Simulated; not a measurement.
# Simulated STM of 1T-SbSCl, 3 layers, AB, part 2 of 3

Wanted: filled- and empty-state images of 1T-SbSCl, 3 layers, AB.

Plane-wave DFT, PBE-D4, built-in PAW (the session's first sound run).

So far. Step 2 (Relaxation): The lattice constant a goes from 3.980 to 3.887 Å.

### Step 3. Images and spectra

This step: plane-wave DFT, PBE-D4, built-in PAW; Tersoff-Hamann images.

In the Tersoff-Hamann model the current follows the density of the states between the Fermi level and the bias, at the tip's place. That density is a faint tail, so the mesh is dense, empty bands are added and converged tightly, and narrow windows give the spectrum.

The cell differs from the one that the last finished run ended in (c 59.433 → 33.025 Å).

Input file input.yaml:

```yaml
crystal:
  lattice:
    - [3.8872985322, 0.0, 0.0]
    - [-1.9436492661, 3.366499281, 0.0]
    - [0.0, 0.0, 33.0246157056]
  atoms:
    - { symbol: Cl, position: [0.6666666667, 0.3333333333, 0.2573837672] }
    - { symbol: Sb, position: [0.0, 0.0, 0.3107094411] }
    - { symbol: S, position: [0.3333333333, 0.6666666667, 0.3540316035] }
    - { symbol: Cl, position: [0.0, 0.0, 0.4422161899] }
    - { symbol: Sb, position: [0.3333333333, 0.6666666667, 0.4953769865] }
    - { symbol: S, position: [0.6666666667, 0.3333333333, 0.5387156728] }
    - { symbol: Cl, position: [0.6666666667, 0.3333333333, 0.6458744384] }
    - { symbol: Sb, position: [0.0, 0.0, 0.6992048404] }
    - { symbol: S, position: [0.3333333333, 0.6666666667, 0.7426162328] }
kpoints:
  mp_grid: { grid: [18, 18, 1] }
hamiltonian:
  xc: pbe
  dispersion: d4
scf:
  occupations: { method: fermi_dirac, width: 0.05 }
  convergence: { dr2_threshold: 1.0e-09 }
  n_extra_bands: 16
efield:
  axis: 3
  dipole_correction: true
  ramp_position: 0.97
  ramp_width: 0.06
output:
  band_densities:
    - { e_range: [-0.8, 0] }
    - { e_range: [-2.0, 0] }
    - { e_range: [-3.0, 0] }
    - { e_range: [0, 0.8] }
    - { e_range: [0, 2.0] }
    - { e_range: [0, 3.0] }
    - { e_range: [-3.0, -2.8] }
    - { e_range: [-2.8, -2.6] }
    - { e_range: [-2.6, -2.4] }
    - { e_range: [-2.4, -2.2] }
    - { e_range: [-2.2, -2.0] }
    - { e_range: [-2.0, -1.8] }
    - { e_range: [-1.8, -1.6] }
    - { e_range: [-1.6, -1.4] }
    - { e_range: [-1.4, -1.2] }
    - { e_range: [-1.2, -1.0] }
    - { e_range: [-1.0, -0.8] }
    - { e_range: [-0.8, -0.6] }
    - { e_range: [-0.6, -0.4] }
    - { e_range: [-0.4, -0.2] }
    - { e_range: [-0.2, 0.0] }
    - { e_range: [0.0, 0.2] }
    - { e_range: [0.2, 0.4] }
    - { e_range: [0.4, 0.6] }
    - { e_range: [0.6, 0.8] }
    - { e_range: [0.8, 1.0] }
    - { e_range: [1.0, 1.2] }
    - { e_range: [1.2, 1.4] }
    - { e_range: [1.4, 1.6] }
    - { e_range: [1.6, 1.8] }
    - { e_range: [1.8, 2.0] }
    - { e_range: [2.0, 2.2] }
    - { e_range: [2.2, 2.4] }
    - { e_range: [2.4, 2.6] }
    - { e_range: [2.6, 2.8] }
    - { e_range: [2.8, 3.0] }
  band_residual_tolerance: 0.0001
  dos: { projected: true, e_range: [-5, 4] }
  write_potential: true
  write_density: true
  volumetric_format: npy
```

Started as:

```bash
$ dft run input.yaml --threads 2 --pin off --max-ram 3072MiB --backend cpu --events-out ev --progress --plain --runs-dir out
```

Numbers of over 12 decimals in the logs are rounded to 6 here.

What it wrote:

```text
[...]
Crystal: 9 atoms, lattice volume = 432.180 Å³
Basis set: ecut = 420 eV, 8535 PW (Γ)
Bands: 58, of which v1, the nominal top of the filled ones, is band 42 counted from 1 (41 counted from 0)
Symmetry: 6 space group operations
[...]
k-points: 37 of 324 (time reversal used)
[...]
SCF iter   1: F=—  HF=-25405.030215 eV  |F-HF|=—  |Δ(HF+E_count)|=         —  Δρ=1.61e-3  dr2=3.58e-2  ethr=1.77e-3  p=0.064 e·Å  D=2.66e-2 V/Å  ΔV_dip=-0.88 eV  dr2_dipole=1.82e-3  V_vac-E_F(+/−)=5.03/5.91 eV  ⟨swp⟩=11.7  Hψ=11960  notcnv=0  defer=31
efield: sawtooth ramp at fractional position 0.9700 (set: `efield.ramp_position`, or a place that a band, a saddle search or an elastic batch's reference lends), width 0.0600; the density the first Hamiltonian is built on has a dipole p = 0.064 e·Å; the dipole correction subtracts the counter field D = 2.66e-2 V/Å, which shifts the + side's vacuum level by -0.88 eV against the − side's; the planar-averaged density in the ramp window peaks in size at 1.2e-5 e/Å³
[...]
SCF iter   2: F=—  HF=-25405.027524 eV  |F-HF|=—  |Δ(HF+E_count)|=   2.69e-3  Δρ=9.95e-4  dr2=1.65e-2  ethr=4.26e-5  p=0.082 e·Å  D=3.41e-2 V/Å  ΔV_dip=-1.13 eV  dr2_dipole=1.12e-6  V_vac-E_F(+/−)=4.93/6.05 eV  ⟨swp⟩=2.5  Hψ=3901  notcnv=0  defer=239
[...]
SCF iter  12: F=-25405.026075 eV  HF=-25405.026075 eV  |F-HF|=1.13e-10  |Δ(HF+E_count)|=   2.27e-9  Δρ=1.32e-7  dr2=9.97e-11  ethr=1.19e-12  p=0.098 e·Å  D=4.10e-2 V/Å  ΔV_dip=-1.35 eV  dr2_dipole=2.56e-12  V_vac-E_F(+/−)=4.89/6.24 eV  ⟨swp⟩=16.6  Hψ=9547  notcnv=0
SCF 1 converged in 12 iterations: F = -25405.026075 eV  dr2 = 9.97e-11
[...]
WARN: The output density's exchange-correlation potential varies sharply where the density is thin. Do not read a vacuum level from v_tot or v_xc, or from such a field of the output density. On a cell that repeats whose density bears no net charge and no dipole along the vacuum's axis use v_es (v_loc + v_h of the components); under efield.dipole_correction with no amplitude use v_es + v_field, which holds any externa [...]
SCF converged after 12 iterations
Free energy (F): -25405.026075 eV
[...]
Internal energy: -25405.025990 eV  (E = F + TS)
E sigma→0 (E₀):  -25405.026032 eV
Entropy (-TS):   -0.000085 eV (-0.009 meV/atom)
Fermi energy:    0.865148 eV
Dipole field:    D = 0.040955 V/Å  (p = 0.097815 e·Å, saw-weighted, corrected)
Work function:   Φ+ = 4.8876 eV   Φ− = 6.2401 eV
Levels:          The Fermi level and band energies are counted from a zero that moves with the ramp; work functions are not
[...]
--- Band table (eV; the first three rows and the last of 37) ---
  k-point 0: bands = [... 38 lower, -1.0581, -0.8935, -0.3872, 0.2368, 1.0823, 1.5508, 1.9534, 2.3833, ... 12 higher]
  k-point 1: bands = [... 38 lower, -1.0611, -0.7563, -0.2561, 0.3249, 1.2219, 1.6751, 2.0976, 2.3566, ... 12 higher]
  k-point 2: bands = [... 38 lower, -1.0756, -0.5551, -0.0591, 0.4380, 1.5264, 1.9590, 2.3631, 2.4075, ... 12 higher]
  k-point 36: bands = [... 38 lower, -1.3932, -0.7266, -0.2583, 0.1951, 2.8346, 3.2699, 3.3750, 3.6017, ... 12 higher]
--- Band densities, each state counted as filled ---
  window                                       electrons  max residual (eV)  cut levels
  e_range: [-0.8, 0]                            1.462963             3.2e-6           0
  e_range: [-2, 0]                              6.030864             3.6e-6           0
  e_range: [-3, 0]                             14.438272             3.6e-6           0
  e_range: [0, 0.8]                             0.123457             4.1e-5           0
  e_range: [0, 2]                               4.777778             5.0e-5           0
  e_range: [0, 3]                              13.327160             5.0e-5           0
  e_range: [-3, -2.8]                           1.234568             3.3e-6           0
  e_range: [-2.8, -2.6]                         2.358025             3.5e-6           0
  e_range: [-2.6, -2.4]                         1.623457             2.9e-6           0
  e_range: [-2.4, -2.2]                         0.728395             2.8e-6           0
  e_range: [-2.2, -2]                           2.462963             3.1e-6           0
  e_range: [-2, -1.8]                           0.456790             2.7e-6           0
  e_range: [-1.8, -1.6]                         0.691358             3.6e-6           0
  e_range: [-1.6, -1.4]                         0.975309             3.5e-6           0
  e_range: [-1.4, -1.2]                         0.783951             3.4e-6           0
  e_range: [-1.2, -1]                           0.919753             3.4e-6           0
  e_range: [-1, -0.8]                           0.740741             3.2e-6           0
  e_range: [-0.8, -0.6]                         0.722222             3.2e-6           0
  e_range: [-0.6, -0.4]                         0.629630             2.9e-6           0
  e_range: [-0.4, -0.2]                         0.111111             2.3e-6           0
  e_range: [-0.2, 0]                            0.000000                  -           0
  e_range: [0, 0.2]                             0.000000                  -           0
  e_range: [0.2, 0.4]                           0.043210             3.9e-5           0
  e_range: [0.4, 0.6]                           0.037037             4.1e-5           0
  e_range: [0.6, 0.8]                           0.043210             3.4e-5           0
  e_range: [0.8, 1]                             0.185185             2.1e-5           0
  e_range: [1, 1.2]                             0.728395             2.3e-5           0
  e_range: [1.2, 1.4]                           0.407407             1.8e-5           0
  e_range: [1.4, 1.6]                           0.956790             2.1e-5           0
  e_range: [1.6, 1.8]                           1.074074             1.9e-5           0
  e_range: [1.8, 2]                             1.302469             5.0e-5           0
  e_range: [2, 2.2]                             1.370370             2.3e-5           0
  e_range: [2.2, 2.4]                           1.901235             2.9e-5           0
  e_range: [2.4, 2.6]                           1.820988             3.3e-5           0
  e_range: [2.6, 2.8]                           2.030864             3.5e-5           0
  e_range: [2.8, 3]                             1.425926             2.8e-5           0
```

The job ended after 86 s (2 threads of AMD EPYC 7R43, shared host; peak memory 1.3 GiB).

Numbers from this step:

```yaml
dipole_along_the_normal: 0.09782 e·Å
decay_constant_at_minus_0p8_v: 1.192 Å⁻¹
decay_constant_at_minus_2_v: 1.352 Å⁻¹
decay_constant_at_minus_3_v: 1.373 Å⁻¹
decay_constant_at_plus_0p8_v: 1.036 Å⁻¹
decay_constant_at_plus_2_v: 1.052 Å⁻¹
decay_constant_at_plus_3_v: 1.052 Å⁻¹
step_between_the_vacuum_levels: -1.353 eV
```

Tip height over the top atom over a1 and a2. Constant current at the density 6.020e-06 e/Å^3, sample bias +0.8 V.

Ten even steps from '_' (1.70 Å) to '@' (2.74 Å):
```
@@@@@@@@@@%%%%####**++++======++++**####%%%%@@@@@@@@@@
@@@@@@@@%%%%####**++==--::::--==++**####%%%%@@@@@@@@@@
@@@@@@%%%%####**==::..______..::==**####%%%%@@@@@@@@@@
@@@@%%%%####++--________________--++####%%%%@@@@@@@@@@
@@%%%%####++--______......______--++####%%%%@@@@@@@@@@
%%%%####++--______........______--++####%%%%@@@@@@@@@@
%%####**--______..........______--**####%%%%@@@@@@@@%%
%%##**==______....::::....______==**##%%%%%%%%@@%%%%%%
##**++::____....::::::....____::++**##%%%%%%%%%%%%%%%%
##++==..__......::::......__..==++####%%%%%%%%%%%%%%##
**++--____..............____--++**####%%%%%%%%%%%%####
**==::____............____::==**####%%%%%%%%%%%%%%####
++==::__________________::==++**####%%%%%%%%%%%%####**
++==--..____________..--==++**####%%%%%%%%%%%%%%####**
**++==::__________::==++****######%%%%%%%%%%%%######**
**++++==--------==++++**########%%%%%%%%%%%%%%########
##******++++++******########%%%%%%%%%%%%%%%%%%%%######
########################%%%%%%%%%%%%%%%%%%%%%%%%%%####
%%##############%%%%%%%%%%%%%%%%%%%%%%%%%%%%%%%%%%%%%%
%%%%%%%%%%%%%%%%%%%%%%%%%%%%%%%%%%%%%%%%%%%%%%%%%%%%%%
%%%%%%%%%%%%%%%%%%%%%%%%%%%%%%%%%%%%%%%%%%%%%%%%%%%%%%
@@@@@@@@@@@@@@@@%%%%%%%%%%%%%%%%%%%%%%%%%%%%%%%%%%@@@@
@@@@@@@@@@@@@@@@@@%%%%%%%%%%%%####%%%%%%%%%%%%@@@@@@@@
@@@@@@@@@@@@@@@@%%%%%%%%%%##########%%%%%%%%%%@@@@@@@@
@@@@@@@@@@@@@@@@%%%%%%################%%%%%%@@@@@@@@@@
@@@@@@@@@@@@@@%%%%%%######******######%%%%%%@@@@@@@@@@
@@@@@@@@@@@@%%%%%%####****++++****####%%%%%%@@@@@@@@@@
```
Columns: a1 from 0 to 0.963; rows upwards: a2 from 0 to 0.963.

Tip height over the top atom over a1 and a2. Constant current at the density 1.602e-03 e/Å^3, sample bias +3 V.

Values in Å, 12 rows by 16 columns, each cell a mean:
```
2.29 2.34 2.40 2.46 2.51 2.55 2.58 2.59 2.59 2.57 2.54 2.49 2.44 2.37 2.31 2.28
2.36 2.42 2.48 2.54 2.58 2.61 2.63 2.63 2.62 2.59 2.55 2.50 2.44 2.37 2.33 2.32
2.44 2.50 2.55 2.60 2.63 2.65 2.66 2.65 2.63 2.60 2.55 2.50 2.44 2.38 2.36 2.38
2.50 2.56 2.60 2.64 2.66 2.67 2.67 2.65 2.63 2.59 2.54 2.48 2.43 2.39 2.40 2.44
2.55 2.59 2.63 2.65 2.66 2.67 2.66 2.64 2.60 2.56 2.50 2.45 2.41 2.41 2.44 2.49
2.56 2.60 2.63 2.64 2.65 2.64 2.63 2.60 2.56 2.51 2.46 2.42 2.40 2.42 2.46 2.51
2.55 2.58 2.60 2.61 2.61 2.60 2.57 2.54 2.50 2.45 2.41 2.38 2.39 2.42 2.47 2.51
2.52 2.54 2.55 2.55 2.54 2.53 2.50 2.47 2.43 2.40 2.37 2.37 2.39 2.42 2.46 2.49
2.46 2.47 2.47 2.47 2.46 2.45 2.43 2.41 2.39 2.38 2.37 2.38 2.39 2.41 2.43 2.45
2.39 2.39 2.39 2.39 2.40 2.40 2.40 2.41 2.41 2.41 2.41 2.41 2.40 2.40 2.39 2.39
2.31 2.31 2.33 2.35 2.38 2.41 2.44 2.46 2.47 2.47 2.46 2.44 2.42 2.39 2.36 2.33
2.27 2.29 2.33 2.38 2.43 2.48 2.51 2.53 2.54 2.53 2.51 2.47 2.43 2.38 2.33 2.29
```
Columns: a1 from 0 to 0.963; rows upwards: a2 from 0 to 0.963.

Tip height over the top atom over a1 and a2. Constant current at the density 2.756e-04 e/Å^3, sample bias -3 V.

Ten even steps from '_' (2.17 Å) to '@' (2.76 Å):
```
____....::--==++++******######******++++==--::....____
__....::--==++****################****++==--::....____
....::--==++****####%%%%%%%%%%####****++==--::....____
..::--==++**####%%%%%%%%%%%%%%%%####**++==--::........
::--==++**####%%%%@@@@@@@@@@%%%%####**++==--::........
--==++**####%%%%@@@@@@@@@@@@%%%%####**++==--::......::
==++****##%%%%@@@@@@@@@@@@@@%%%%##****++==--::....::--
==++**##%%%%@@@@@@@@@@@@@@@@%%%%##**++==--::::..::::--
++**####%%@@@@@@@@@@@@@@@@@@%%####**++==--::::::::--==
++**##%%%%@@@@@@@@@@@@@@@@%%%%##**++==--::::..::::--==
****##%%%%@@@@@@@@@@@@@@%%%%##****++==--::....::--==++
**####%%%%@@@@@@@@@@@@%%%%####**++==--::......::--==++
**####%%%%@@@@@@@@@@%%%%####**++==--::........::--==++
**####%%%%%%%%%%%%%%%%####**++==--::..........::--==++
****####%%%%%%%%%%####****++==--::::..____..::::--==++
****################****++==--::::..______..::::--==++
++******######******++++==--::::..________..::::--==++
++++************++++====--::....__________....::--====
==++++++++++++++====----::....____________....::----==
================----::::......__________......::::----
----------------::::::........................::::::--
::::::::::::::::::::..........::::::..........::::::::
..................::::::::::::::::::::::::::::........
................::::::------------------::::::........
________......::::----================----::::......__
________....::----====++++++++++++++====----::....____
______....::--====++++************++++====--::....____
```
Columns: a1 from 0 to 0.963; rows upwards: a2 from 0 to 0.963.

Tip height over the top atom over a1 and a2. Constant current at the density 4.277e-06 e/Å^3, sample bias -3 V.

Ten even steps from '0' (3.89 Å) to '9' (4.12 Å):
```
000122345566666665543221000
001223456667777666543221000
012234566777877766543221000
122345677888888776543221101
223456778899988776543221111
234567788999988776543221112
345677899999998776543221122
456678899999988766543222223
456788999999988765433222233
566789999999987665432222234
567789999999877654332222334
567889999998876554322222345
567788898887765543322223345
567788888877655433222223345
566777777766554332222223345
566677776665543322111223345
556666666554433221111223344
455555555443332211111223334
444444444333222211112222333
333333333322222211122222233
222222222222222222222222222
222222222222222222222222222
111111112222233333322222111
000011112223333333332221111
000001122333444444333221100
000011223344555554433221100
000012234455555555443221000
```
Columns: a1 from 0 to 0.963; rows upwards: a2 from 0 to 0.963.

Density over a1 and a2. Constant height 4 Å over the top atom, sample bias -3 V.

Values in units of 1e-6 e/Å³, 12 rows by 16 columns, each cell a mean:
```
3.3 3.4 3.7 4.0 4.4 4.7 4.9 5.0 5.0 4.8 4.5 4.2 3.9 3.6 3.4 3.3
3.5 3.8 4.2 4.6 5.0 5.3 5.5 5.5 5.4 5.1 4.7 4.3 3.9 3.6 3.4 3.4
3.9 4.3 4.7 5.2 5.6 5.8 5.9 5.8 5.6 5.2 4.7 4.2 3.9 3.6 3.5 3.6
4.3 4.7 5.2 5.6 6.0 6.1 6.1 5.9 5.5 5.0 4.5 4.1 3.8 3.6 3.7 3.9
4.6 5.0 5.5 5.8 6.0 6.1 5.9 5.6 5.2 4.7 4.3 3.9 3.7 3.7 3.9 4.1
4.7 5.1 5.4 5.7 5.8 5.7 5.4 5.1 4.7 4.3 4.0 3.7 3.7 3.8 4.0 4.3
4.6 4.9 5.2 5.3 5.2 5.1 4.8 4.5 4.2 3.9 3.7 3.6 3.6 3.8 4.0 4.3
4.4 4.6 4.7 4.7 4.6 4.5 4.3 4.0 3.8 3.7 3.6 3.6 3.6 3.8 4.0 4.2
4.0 4.1 4.1 4.1 4.0 3.9 3.8 3.7 3.7 3.6 3.6 3.6 3.6 3.7 3.8 3.9
3.6 3.6 3.6 3.7 3.7 3.7 3.7 3.7 3.7 3.7 3.7 3.7 3.7 3.7 3.7 3.6
3.4 3.3 3.4 3.5 3.6 3.7 3.9 4.0 4.0 4.0 4.0 3.9 3.8 3.6 3.5 3.4
3.2 3.3 3.4 3.6 3.8 4.1 4.3 4.4 4.5 4.4 4.3 4.1 3.8 3.6 3.4 3.3
```
Columns: a1 from 0 to 0.963; rows upwards: a2 from 0 to 0.963.

The local density of states 4 A over the top atom by energy, zero at the Fermi level of the run, which the smearing sets inside the gap; values in e/(Å³ eV):

| energy (eV) | mean over the cell | over S (atom 9) | over Sb (atom 8) |
| --- | --- | --- | --- |
| -2.90 | 7.9e-7 | 1.1e-6 | 6.7e-7 |
| -2.70 | 1.4e-6 | 2.2e-6 | 1.1e-6 |
| -2.50 | 2.3e-7 | 4.2e-7 | 1.6e-7 |
| -2.30 | 3.1e-9 | 4.4e-9 | 2.7e-9 |
| -2.10 | 6.9e-7 | 9.1e-7 | 2.5e-7 |
| -1.90 | 1.0e-6 | 1.5e-6 | 2.8e-7 |
| -1.70 | 4.3e-6 | 5.7e-6 | 3.5e-6 |
| -1.50 | 5.9e-6 | 8.7e-6 | 4.7e-6 |
| -1.30 | 6.5e-6 | 9.8e-6 | 4.9e-6 |
| -1.10 | 2.2e-7 | 2.5e-7 | 2.2e-7 |
| -0.90 | 3.0e-7 | 3.9e-7 | 2.6e-7 |
| -0.70 | 2.2e-9 | 2.7e-9 | 2.1e-9 |
| -0.50 | 7.3e-9 | 7.8e-9 | 7.2e-9 |
| -0.30 | 8.0e-11 | 1.1e-10 | 6.6e-11 |
| -0.10 | 0 | 0 | 0 |
| 0.10 | 0 | 0 | 0 |
| 0.30 | 3.1e-7 | 2.2e-7 | 3.8e-7 |
| 0.50 | 4.6e-7 | 3.7e-7 | 5.3e-7 |
| 0.70 | 7.0e-7 | 6.2e-7 | 7.5e-7 |
| 0.90 | 7.3e-6 | 7.5e-6 | 7.1e-6 |
| 1.10 | 3.1e-5 | 4.1e-5 | 2.7e-5 |
| 1.30 | 1.6e-5 | 1.9e-5 | 1.5e-5 |
| 1.50 | 3.2e-5 | 3.8e-5 | 2.9e-5 |
| 1.70 | 4.0e-5 | 4.9e-5 | 3.7e-5 |
| 1.90 | 1.6e-5 | 1.3e-5 | 1.0e-5 |
| 2.10 | 4.0e-5 | 4.8e-5 | 3.5e-5 |
| 2.30 | 3.7e-5 | 4.9e-5 | 2.3e-5 |
| 2.50 | 3.7e-5 | 4.6e-5 | 3.2e-5 |
| 2.70 | 7.5e-5 | 7.5e-5 | 9.5e-5 |
| 2.90 | 2.0e-5 | 2.1e-5 | 2.9e-5 |

States from -2 to 0 eV. Table of planar mean of the window's density by height over the top atom:

| height over the top atom (Å) | planar mean of the window's density (e/Å³) |
| --- | --- |
| 1.50 | 0.00361 |
| 1.75 | 0.00179 |
| 2.00 | 8.9e-4 |
| 2.25 | 4.4e-4 |
| 2.50 | 2.2e-4 |
| 2.75 | 1.1e-4 |
| 3.00 | 5.6e-5 |
| 3.25 | 2.8e-5 |
| 3.50 | 1.4e-5 |
| 3.75 | 7.2e-6 |
| 4.00 | 3.7e-6 |
| 4.25 | 1.9e-6 |
| 4.50 | 9.5e-7 |
| 4.75 | 4.9e-7 |
| 5.00 | 2.5e-7 |
| 5.25 | 1.3e-7 |
| 5.50 | 6.6e-8 |
| 5.75 | 3.4e-8 |
| 6.00 | 1.8e-8 |
| 6.25 | 9.2e-9 |
| 6.50 | 4.7e-9 |
| 6.75 | 2.5e-9 |
| 7.00 | 1.3e-9 |

(Continued in part 3 of 3.)

[Logs are printed without paths, hosts, clocks, repeated set-up lines and the standing remarks that a program may print on its own settings, such as how far it seeks lower states.]

[Hosts, paths, dates, database ids (printed as entryN), source tags and the programs' standing remarks are cut or masked in the printed files.]
